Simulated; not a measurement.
## GaS/GaS (GaSe type multilayer): band gap by G0W0 on PBE

How far does one-shot GW move the PBE gap of GaS/GaS (GaSe type multilayer)?

Method: PBE, then G0W0 on it, plane waves, PAW.

## 1. The starting structure

The cell holds 8 atoms: 4 Ga and 4 S. Cell: a = 3.593 Å, b = 3.593 Å, c = 47.900 Å, α = 90.0°, β = 90.0°, γ = 120.0°. Regions: layer 1 (GaS), 4 atoms (2 Ga and 2 S); layer 2 (GaS), 4 atoms (2 Ga and 2 S). Vacuum lies along c.

The structure was relaxed with PBE-D3(BJ). The runs that relaxed it are not among those shown. The Coulomb interaction is cut off across the vacuum.

## 2. The PBE band structure

Levels along a band path, at the cheap level, show where the edges lie and whether the meshes to come will hold them.

This step: DFT, PBE, plane waves, PAW; PAW set soft_1.

The input, input.yaml:

```yaml
crystal:
  lattice:
    - [3.592628867, 0.0, 0.0]
    - [-1.7963144335, 3.1113078652, 0.0]
    - [0.0, 0.0, 47.9]
  atoms:
    - { symbol: Ga, position: [0.3333333333, 0.6666666667, 0.444875124] }
    - { symbol: Ga, position: [0.3333333333, 0.6666666667, 0.393736938] }
    - { symbol: S, position: [0.6666666667, 0.3333333333, 0.467582251] }
    - { symbol: S, position: [0.6666666667, 0.3333333333, 0.3709468182] }
    - { symbol: Ga, position: [0.6666666667, 0.3333333333, 0.606263062] }
    - { symbol: Ga, position: [0.6666666667, 0.3333333333, 0.555124876] }
    - { symbol: S, position: [0.3333333333, 0.6666666667, 0.6290531818] }
    - { symbol: S, position: [0.3333333333, 0.6666666667, 0.532417749] }
  periodic: [true, true, false]
kpoints:
  mp_grid: { grid: [6, 6, 1] }
  band_path:
    path:
      - [0, 0, 0]
      - [0.5, 0, 0]
      - [0.3333333333333, 0.3333333333333, 0]
      - [0, 0, 0]
    npoints: 10
hamiltonian:
  xc: pbe
  pseudopotentials: { kind: paw, paw: { folder: soft_1 } }
scf:
  occupations: { method: fermi_dirac, width: 0.02 }
  n_extra_bands: 6
output:
  eigenvalues: true
  write_density: true
  write_potential: true
  elf: true
  volumetric_format: npy
```

On the command line:

```
$ dft run input.yaml --threads 3 --pin off --max-ram 92160MiB --backend cuda --events-out ev --progress --plain --runs-dir out --devices 1 --max-vram 13GiB
```

Numbers of over 12 decimals in the logs are rounded to 6 here.

Log:

```text
scf.n_extra_bands = 6 over 38 filled bands (N_el = 76.0): the run solves 44 bands
GPUs: using 1 of 1 available (devices: 1).
Engine: dft, x86_64-unknown-linux-gnu
Pseudopotentials: kind: paw
Pseudopotential: Ga, paw, valence charge 13, recommended cutoff 420 eV (normal), soft_1/Ga.paw
Pseudopotential: S, paw, valence charge 6, recommended cutoff 420 eV (normal), soft_1/S.paw
Functional definition: PBE
  parameter kappa = 0.804
  parameter beta = 0.066725
  exchange = pbe_x(kappa = kappa, mu = beta*pi^2/3)
  correlation = pbe_c(beta = beta)
device memory: the entry about to start is reckoned to put 5.9 GiB on a device that reports 61.9 GiB free (of which the cap on the GPU budget leaves the run 13.0 GiB)
GPU FFT provider: cuFFT
GPU libraries: cuBLAS 13.8.2, cuFFT 12.4.0, cuSOLVER 12.3.4
Crystal: 8 atoms, lattice volume = 535.415 Å³
Basis set: ecut = 420 eV, 10265 PW (Γ)
Bands: 44, of which v1, the nominal top of the filled ones, is band 38 counted from 1 (37 counted from 0)
Symmetry: 12 space group operations
Space group: P-3m1 (ITA 164), of the structure as read, at distance tolerance 8.1e-5 Å
k-points: 7 of 36
Non-local potential: Ga, projectors of the file, l = 0: 2, l = 1: 2, l = 2: 3, l = 3: 1
Non-local potential: S, projectors of the file, l = 0: 2, l = 1: 2, l = 2: 1
PAW form: soft (Blöchl's): semilocal exchange-correlation on the pseudo side does not see the compensation charge
PAW one-centre angular grid: Ga, 590 points (default); XC on 64 Gauss nodes
PAW one-centre angular grid: S, 110 points (default); XC on 64 Gauss nodes
Initial density: superposition of atomic densities (neutral atoms: chi_scale 0, normalization atom)
Initial wavefunctions: pseudopotential atomic-orbital guess
GPU buffer pool allocated for 202500 grid points (all kernels)
GPU transforms: local potential and band sums: pruned to the plane-wave sphere, on 25×25×324
Functional: x = pbe(κ = 0.804, μ = 0.219515), c = pbe(β = 0.066725)
SCF iter   1: F=—  HF=-18746.404907 eV  |F-HF|=—  |Δ(HF+E_count)|=         —  Δρ=2.49e-2  dr2=3.78e0  ethr=3.10e-3  ⟨swp⟩=12.6  Hψ=1878  notcnv=0
preconditioner: auto → Resta (q_TF=auto, 1.971 Å⁻¹)  ε∞=2.1  [insulator: Δε(μ)=2.366 eV  Ē_g=13.326 eV  σ=0.020 eV  W_gap=1.00  n_scr=30 (ndim 8)  ℏωp=14.0 eV  f_vac=0.665  D(μ)=0.00/eV (n_scr^D=0)  ε∞_Penn≈2.1  vacuum switching on, ρ_ref=1.3e-2 e/Å³]
SCF iter   2: F=—  HF=-18745.589180 eV  |F-HF|=—  |Δ(HF+E_count)|=   8.16e-1  Δρ=1.31e-2  dr2=7.18e-1  ethr=3.10e-3  ⟨swp⟩=4.9  Hψ=817  notcnv=0  defer=14
SCF iter   3: F=—  HF=-18745.540989 eV  |F-HF|=—  |Δ(HF+E_count)|=   4.82e-2  Δρ=5.66e-3  dr2=1.60e-1  ethr=9.45e-4  ⟨swp⟩=4.1  Hψ=670  notcnv=0  defer=14
SCF iter   4: F=—  HF=-18745.531348 eV  |F-HF|=—  |Δ(HF+E_count)|=   9.64e-3  Δρ=1.58e-3  dr2=9.52e-3  ethr=2.11e-4  ⟨swp⟩=3.6  Hψ=722  notcnv=0  defer=14
SCF iter   5: F=—  HF=-18745.532157 eV  |F-HF|=—  |Δ(HF+E_count)|=   8.09e-4  Δρ=4.05e-4  dr2=2.81e-3  ethr=1.25e-5  ⟨swp⟩=3.0  Hψ=800  notcnv=0  defer=14
SCF iter   6: F=—  HF=-18745.531763 eV  |F-HF|=—  |Δ(HF+E_count)|=   3.94e-4  Δρ=1.98e-4  dr2=5.22e-4  ethr=3.70e-6  ⟨swp⟩=2.6  Hψ=625  notcnv=0  defer=14
SCF iter   7: F=—  HF=-18745.531884 eV  |F-HF|=—  |Δ(HF+E_count)|=   1.21e-4  Δρ=9.43e-5  dr2=8.83e-5  ethr=6.86e-7  ⟨swp⟩=3.6  Hψ=636  notcnv=0  defer=14
SCF iter   8: F=—  HF=-18745.532074 eV  |F-HF|=—  |Δ(HF+E_count)|=   1.91e-4  Δρ=3.11e-5  dr2=7.73e-6  ethr=1.16e-7  ⟨swp⟩=2.9  Hψ=644  notcnv=0  defer=14
SCF iter   9: F=—  HF=-18745.532082 eV  |F-HF|=—  |Δ(HF+E_count)|=   7.54e-6  Δρ=5.92e-6  dr2=3.40e-7  ethr=1.02e-8  ⟨swp⟩=3.0  Hψ=662  notcnv=0  defer=14
SCF iter  10: F=-18745.532082 eV  HF=-18745.532082 eV  |F-HF|=1.99e-9  |Δ(HF+E_count)|=   2.02e-7  Δρ=1.43e-6  dr2=1.13e-8  ethr=1.32e-10  ⟨swp⟩=16.3  Hψ=1327  notcnv=0
SCF 1 converged in 10 iterations: F = -18745.532082 eV  dr2 = 1.13e-8
  greatest PAW one-centre occupation: 0.995 electrons in one spin orbital (limit 2), on the Ga atom at site 4 (counted from 0), in its partial waves of l = 2
device memory: the entry about to start is reckoned to put 4.2 GiB on a device that reports 69.3 GiB free (of which the cap on the GPU budget leaves the run 13.0 GiB)
NSCF: frozen V_eff on 31 k-points
WARN: The output density's exchange-correlation potential varies sharply where the density is thin. Do not read a vacuum level from v_tot or v_xc, or from such a field of the output density. On a cell that repeats whose density bears no net charge and no dipole along the vacuum's axis use v_es (v_loc + v_h of the components); under efield.dipole_correction with no amplitude use v_es + v_field, which holds any externa [...]
SCF converged after 10 iterations
Free energy (F): -18745.532082 eV
Harris-Foulkes:  -18745.532082 eV  (|F-HF|=1.99e-9)
Internal energy: -18745.532082 eV  (E = F + TS)
E sigma→0 (E₀):  -18745.532082 eV
Fermi energy:    -4.923382 eV
--- Per-component energies (eV) ---
  E_band       = -1219.071115
  E_kinetic    = 867.848832
  E_local      = -339622.513348  (includes V_loc(G=0)·N_el)
  E_nonlocal   = -233.489173
  E_hartree    = 169994.447970
  E_xc         = -607.604024
  E_vxc        = -552.841357  (∫ρ·V_xc dr)
  E_paw        = -10400.406274  (= ΣΔE_a)
  E_vpaw       = -1666.974206  (= ΣTr[D̂ρ^β])
  E_aug_tail   = -0.000848  (compensation charges beyond the density's cutoff)
  E_ewald      = 161256.184782
  E_smearing   = -0.000000  (= −TS)
  E_closure    = 0.000000  (closes the sum)
  Σ components = -18745.532082   (vs F -18745.532082, Δ=0.00e0)
--- Band table (eV; the first three rows and the last of 7) ---
  k-point 0: bands = [... 34 lower, -6.9813, -6.9813, -6.6793, -5.9757, -3.7800, -3.4101, -2.6731, -2.5627, ... 2 higher]
  k-point 1: bands = [... 34 lower, -7.3746, -7.3232, -6.4376, -6.0029, -2.7709, -2.6496, -2.4260, -2.2781, ... 2 higher]
  k-point 2: bands = [... 34 lower, -7.9604, -7.8935, -6.7342, -6.6838, -3.6348, -3.3630, -3.1514, -2.9552, ... 2 higher]
  k-point 6: bands = [... 34 lower, -7.9200, -7.9200, -7.5324, -7.5324, -3.6711, -3.4074, -2.3834, -2.3834, ... 2 higher]
```

Run time: 6.8 s. Hardware: 1 × NVIDIA H100 80GB HBM3 (shared by 6 runs) with 3 threads of AMD EPYC 7R13 (Zen 3), shared host; peak memory 1 GiB.

Reading the cycles: dr2 is the Hartree energy of the density residual (eV), the measure of convergence; HF is the Harris–Foulkes estimate of the energy, which meets the free energy F at convergence.

Numbers from this step:

```
filled bands                    : 38
gap                             : 2.079 eV
valence top at                  : k = (0.100, 0.000, 0.000)
conduction bottom at            : M
least direct gap                : 2.196 eV
cell height                     : 47.9 Å
thickness between outer atoms   : 12.36 Å
ionisation potential (top face) : 5.947 eV
electron affinity (top face)    : 3.868 eV
```

The gap is indirect, with the least direct gap 0.12 eV higher.

The electronic bands at the labelled points (eV, zero at the top of the highest nominally filled band):

```csv
point,band 35,band 36,band 37,band 38,band 39,band 40,band 41,band 42
Γ,-1.03,-1.03,-0.73,-0.03,2.17,2.54,3.27,3.38
halfway,-1.74,-1.68,-0.51,-0.30,2.80,3.00,3.22,3.26
M,-2.19,-2.05,-1.66,-1.40,2.08,2.24,2.37,2.62
halfway,-2.10,-1.93,-1.61,-1.39,2.65,2.66,3.04,3.34
K,-1.97,-1.97,-1.59,-1.59,2.28,2.54,3.56,3.56
halfway,-2.27,-2.17,-0.52,-0.43,3.37,3.49,3.62,3.72
Γ,-1.03,-1.03,-0.73,-0.03,2.17,2.54,3.27,3.38
```

Electrostatic potential energy in the ca plane at fractional y = 0.333, with atoms of S and Ga within 0.2 Å of it. With pseudopotentials it is smooth inside the atoms' cores, unlike the true potential.

Ten even steps from '0' (-44 eV) to '9' (0 eV), each cell a mean:
```
99999999999999999998667889999988766899999987
99999999999999999984002789999997200389999986
99999999999999999971010589999985010069999977
99999999999999999972000589999986000179999976
99999999999999999986325789999988522689999986
99999999999999999999888888999888888899999988
99999999999999999999988778898877889999999888
99999999999999999999998778898877889999999888
99999999999999999999988888899888889999999888
```
Columns run along c (16.0 Å, from fractional 0.22 to 0.55 of the cell; values clipped at the 3rd and 97th percentile), rows up along a (3.6 Å). Atoms in or near the plane, at fractional coordinates: S at (0.47, 0.67), S at (0.37, 0.67).

Valence density in the ca plane at fractional y = 0.333, with atoms of S and Ga within 0.2 Å of it. It is the smooth field of the valence electrons, not physical close to the nuclei.

Ten even steps from '0' (0.0 e/Å³) to '9' (1.1 e/Å³), each cell a mean:
```
00000000000000000013565311000013565310000122
00000000000000000137999520000024899831000014
00000000000000000159638620000025935951000018
00000000000000000149869620000025967951000016
00000000000000000025897420000013788520000113
00000000000000000001333211000112333200000122
00000000000000000000111211101112111000001233
00000000000000000000011221111122110000001233
00000000000000000001122211000112221100001223
```
Columns run along c (16.0 Å, from fractional 0.22 to 0.55 of the cell), rows up along a (3.6 Å). Atoms in or near the plane, at fractional coordinates: S at (0.47, 0.67), S at (0.37, 0.67).

## 3. G0W0 on the 6×6×1 mesh

G0W0 replaces the xc potential by the self-energy, built once from these orbitals. Only a window of levels is corrected, while the sums run over the empty bands that the input names. This step takes PAW set soft_1 files.

This step: G0W0 on PBE, plane waves, PAW; PAW set soft_1.

input.yaml, the sections that differ from step 2:

```yaml
kpoints:
  mp_grid: { grid: [6, 6, 1] }
scf:
  occupations: { method: fixed }
  convergence: { dr2_threshold: 1.0e-10 }
gw:
  n_empty_bands: 712
  ecut_chi: 70.0
  qp_bands: [v2, c2]
  qp_kpoints: band_edges
  screening: { model: contour_deformation }
# crystal, hamiltonian: as in step 2
# output: removed
```

Log:

```text
GPUs: using 1 of 1 available (devices: 1).
[...]
GPU FFT provider: cuFFT
GPU libraries: cuBLAS 13.8.2, cuFFT 12.4.0, cuSOLVER 12.3.4
Crystal: 8 atoms, lattice volume = 535.415 Å³
Basis set: ecut = 420 eV, 10265 PW (Γ)
Bands: 46, of which v1, the nominal top of the filled ones, is band 38 counted from 1 (37 counted from 0)
Symmetry: 12 space group operations
[...]
k-points: 7 of 36
[...]
GPU buffer pool allocated for 202500 grid points (all kernels)
[...]
SCF iter   1: F=—  HF=-18746.400884 eV  |F-HF|=—  |Δ(HF+E_count)|=         —  Δρ=2.49e-2  dr2=3.77e0  ethr=3.10e-3  ⟨swp⟩=6.9  Hψ=1454  notcnv=0  defer=38
[...]
SCF iter  13: F=-18745.532082 eV  HF=-18745.532082 eV  |F-HF|=3.64e-11  |Δ(HF+E_count)|=  3.46e-10  Δρ=7.31e-8  dr2=5.39e-11  ethr=1.00e-12  ⟨swp⟩=20.4  Hψ=1910  notcnv=0
SCF 1 converged in 13 iterations: F = -18745.532082 eV  dr2 = 5.39e-11
[...]
NSCF: frozen V_eff on 7 k-points
the band table was solved once the SCF had ended and its energy, with any forces and stress, was formed, with the checks that follow a solve (1717 applications of the Hamiltonian). They found nothing against the state; the energy, forces and stress were not computed again (output.eigenvalues in the input reference)
[...]
G₀W₀ screening: q 1/7
[... further progress lines ...]
SCF converged after 13 iterations
Free energy (F): -18745.532082 eV
[...]
Internal energy: -18745.532082 eV  (E = F + TS)
E sigma→0 (E₀):  -18745.532082 eV
Fermi energy:    -5.975696 eV
[...]
--- Band table (eV; the first three rows and the last of 7) ---
  k-point 0: bands = [... 34 lower, -6.9813, -6.9813, -6.6793, -5.9757, -3.7800, -3.4101, -2.6731, -2.5627, ... 4 higher]
  k-point 1: bands = [... 34 lower, -7.3746, -7.3232, -6.4376, -6.0029, -2.7709, -2.6497, -2.4260, -2.2781, ... 4 higher]
  k-point 2: bands = [... 34 lower, -7.9604, -7.8935, -6.7342, -6.6839, -3.6348, -3.3630, -3.1514, -2.9552, ... 4 higher]
  k-point 6: bands = [... 34 lower, -7.9201, -7.9201, -7.5324, -7.5324, -3.6711, -3.4074, -2.3835, -2.3835, ... 4 higher]
  ° read free of the cell's end (the report's vacuum.weakly_bound_levels)
--- G₀W₀: contour deformation, 6 samples at zero and on the imaginary axis and 2 off it, 36 q-points, 712 empty bands' worth ---
  eigenvalues of the whole cell's RPA ε∞ on this k-mesh (on a slab, of 1 + 4πα/V) = 1.2576, 2.8922, 2.8922; static W/v taken at q = 0 is 0.478215
  bands read: the sum over 750 bands ends inside a degenerate multiplet in 1 slot, whose members it reads at an even weight; the widest, k=6: bands 750 to 751 (counted from 1) at 1/2 each
  gw.qp_kpoints: band_edges: 6 of 7 stored k-points solved, in 1 pass; an edge of the gap read off the rows below is read off those points alone
    valence top: of the k-points left out ik 5 came nearest to being solved in a further pass, in band 38 (counted from 1, as in the quasiparticle table): it holds the edge there only if its correction is more favourable than any solved in that band by at least 1.103 eV; those differ by 0.139 eV
    conduction bottom: of the k-points left out ik 5 came nearest to being solved in a further pass, in band 39 (counted from 1, as in the quasiparticle table): it holds the edge there only if its correction is more favourable than any solved in that band by at least 0.596 eV; those differ by 0.519 eV
    ik  band        ε_KS         Σx   Σc(E_QP)       V_xc       Z   E_QP_lin       E_QP  E_QP is
     0    37     -6.6793   -16.3316     1.7112   -13.9073  0.7579    -7.4016    -7.3924  root
     0    38     -5.9757   -16.8254     1.4909   -14.7570  0.7636    -6.5578    -6.5531  root
     0    39     -3.7800   -10.2725    -3.4882   -14.5124  0.7867    -3.0211    -3.0283  root
     0    40     -3.4101   -10.4510    -3.5671   -14.8318  0.7811    -2.5873    -2.5965  root
     1    37     -6.4376   -16.5751     1.6719   -14.2183  0.7608    -7.1301    -7.1225  root
     1    38     -6.0029   -17.1177     1.5829   -14.9332  0.7627    -6.6096    -6.6045  root
     1    39     -2.7709   -10.6177    -3.7177   -15.2038  0.7745    -1.8906    -1.9026  root
     1    40     -2.6497   -10.4177    -3.7705   -15.0703  0.7736    -1.7545    -1.7675  root
     2    37     -6.7342   -16.6506     1.6885   -14.2952  0.7596    -7.4085    -7.4011  root
     2    38     -6.6839   -16.7473     1.6796   -14.3998  0.7601    -7.3591    -7.3518  root
     2    39     -3.6348    -7.6107    -3.4559   -11.5265  0.7918    -3.1721    -3.1748  root
     2    40     -3.3630    -7.9485    -3.4945   -11.9548  0.7869    -2.8475    -2.8512  root
     3    37     -7.6074   -15.9461     1.8427   -13.3550  0.7534    -8.3678    -8.3556  root
     3    38     -7.3457   -16.1116     1.7351   -13.6616  0.7584    -8.0706    -8.0607  root
     3    39     -3.8677    -8.2063    -3.3006   -11.9198  0.7895    -3.4526    -3.4548  root
     3    40     -3.7100    -8.9283    -3.4432   -13.0119  0.7885    -3.0644    -3.0696  root
     4    37     -6.4656   -16.8362     1.6616   -14.5131  0.7611    -7.1339    -7.1270  root
     4    38     -6.3732   -17.0553     1.6740   -14.7444  0.7607    -7.0163    -7.0100  root
     4    39     -2.5796    -8.1099    -3.6373   -12.2988  0.7801    -2.0230    -2.0281  root
     4    40     -2.4581    -8.4551    -3.6788   -12.7294  0.7767    -1.8563    -1.8626  root
     6    37     -7.5324   -16.4076     1.8297   -13.8615  0.7581    -8.2583    -8.2488  root
     6    38     -7.5324   -16.4076     1.8297   -13.8615  0.7581    -8.2583    -8.2488  root
     6    39     -3.6711    -7.1624    -3.2940   -10.8055  0.7902    -3.3204    -3.3220  root
     6    40     -3.4074    -7.5334    -3.3528   -11.2721  0.7858    -3.0195    -3.0216  root
```

Wall time 55 s (1 × NVIDIA H100 80GB HBM3 (shared by 6 runs) with 3 threads); peak memory 3 GiB; 89 s of CPU time.

Numbers from this step:

```yaml
bands_summed: 750
plane_waves_in_the_screening_matrix: 755
q_points_in_the_mesh: 36
g0w0_gap_on_the_mesh: 3.098 eV
k_of_the_valence_top: 0, 0, 0
k_of_the_conduction_bottom: 0, -0.5, 0
starting_gap_on_the_mesh: 2.108 eV
z_at_the_valence_top: 0.7636
z_at_the_conduction_bottom: 0.7895
least_direct_g0w0_gap_on_the_computed_points: 3.525 eV
```

The gap on the mesh goes from 2.11 eV to 3.10 eV, a correction of +0.99 eV. Between the two edge states, bare exchange in place of the xc potential would open the gap by 5.78 eV, and correlation takes back 4.79 eV. The start differs from the 2.08 eV found before because this mesh misses an edge.

Limits: finite bands, cutoff and mesh; coarse mesh for a sheet; no spin-orbit coupling. v1 is the top filled band, c1 the lowest empty one. The levels before and after the correction (eV, zero at the valence-band top of each column):

```csv
,conduction bottom,valence top
Kohn-Sham,2.11,0.00
G0W0,3.10,0.00
```

```csv
,level,occupation,energy (eV)
Kohn-Sham,Γ v2,2,-0.704
Kohn-Sham,Γ v1,2,0.000
Kohn-Sham,Γ c1,0,2.196
Kohn-Sham,Γ c2,0,2.566
Kohn-Sham,(0 -0.5 0) v2,2,-1.632
Kohn-Sham,(0 -0.5 0) v1,2,-1.370
Kohn-Sham,(0 -0.5 0) c1,0,2.108
Kohn-Sham,(0 -0.5 0) c2,0,2.266
G0W0,Γ v2,2,-0.839
G0W0,Γ v1,2,0.000
G0W0,Γ c1,0,3.525
G0W0,Γ c2,0,3.957
G0W0,(0 -0.5 0) v2,2,-1.802
G0W0,(0 -0.5 0) v1,2,-1.508
G0W0,(0 -0.5 0) c1,0,3.098
G0W0,(0 -0.5 0) c2,0,3.484
```

The parts of the quasiparticle energy at the two band edges (eV; QP = start + Σx + Σc − Vxc):

```csv
run,edge,start,Σx,Σc,Vxc,Z,QP
G0W0,valence top,-5.98,-16.83,1.49,-14.76,0.76,-6.55
G0W0,conduction bottom,-3.87,-8.21,-3.30,-11.92,0.79,-3.45
```

The mesh misses an edge: the PBE gap is 2.11 eV on it and 2.08 eV over path and its own mesh together. Taking the shift of +0.99 eV as rigid gives 3.07 eV for the zone.

[end of part 1 of 2]

[Paths, hosts, dates, memory and timing lines, banners, echoed tables and standing remarks are left out of the program output.]

[Logs are printed without paths, hosts, clocks, repeated set-up lines and the standing remarks that a program may print on its own settings, such as how far it seeks lower states.]

[Runs of the session that timed out or met a known fault of the program may be left out.]

[Cells called generated may have been cut or substituted from an entry of the Crystallography Open Database or the Materials Project.]

[Hosts, paths, dates, database ids (printed as entryN), source tags and the programs' standing remarks are cut or masked in the printed files.]
